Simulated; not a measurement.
The compound is WO2 (1T sheet).

The cell holds 3 atoms: 1 W and 2 O. Cell: a = 2.865 Å, b = 2.865 Å, c = 28.793 Å, α = 90.0°, β = 90.0°, γ = 120.0°. Vacuum lies along c.

```xyz
3
Lattice="0.0000 2.0258 2.0258 2.0258 -2.0258 0.0000 16.6236 16.6236 -16.6236" Properties=species:S:1:pos:R:3
W     5.3395    5.3395   -5.3395
O     7.3666    5.3407   -5.3407
O     5.3382    5.3382   -3.3124
```

The structure was relaxed with LDA. The structure was generated from a model, not taken from a measurement. The runs that relaxed it are not among those shown. The program's search for lower electronic states was switched off, so nothing shows that the state found is the lowest. Spin-orbit coupling is left out unless a run names it. PAW set soft_2, made with PBE.

A constrained-RPA run (non-magnetic LDA; W t2g + anion p, bands v7 to c2, 6×6×1 mesh, medium accuracy) builds 9 functions on bands 12 eV wide, with 14.0 electrons in the window. The bare on-site interaction is 13.7 eV and the bare J 0.60 eV.

Q: What U and J survive the screening?

On the W t2g shell, U = 6.40 eV (47 % of the bare value), U′ = 5.50 eV, J = 0.45 eV.

The parent state is non-magnetic and the interaction static (zero frequency); U depends on the window and the orbitals, so it belongs to this model alone. Spin-orbit coupling, which is strong for atoms this heavy, is left out. A window that holds the anion p bands defines a model with explicit ligands; its U belongs to that model and is not the U of DFT+U.

Run time: 2.5 min on 4 threads of Arm Neoverse V2, shared host (SCF and constrained RPA, LDA, WO2, 3 atoms, k-mesh 12×12×1, cutoff 420 eV, screening k-mesh 6×6×1).

[Paths, hosts, dates, memory and timing lines, banners, echoed tables and standing remarks are left out of the program output.]

[Logs are printed without paths, hosts, clocks, repeated set-up lines and the standing remarks that a program may print on its own settings, such as how far it seeks lower states.]

[Runs of the session that timed out or met a known fault of the program may be left out.]

[Hosts, paths, dates, database ids (printed as entryN), source tags and the programs' standing remarks are cut or masked in the printed files.]
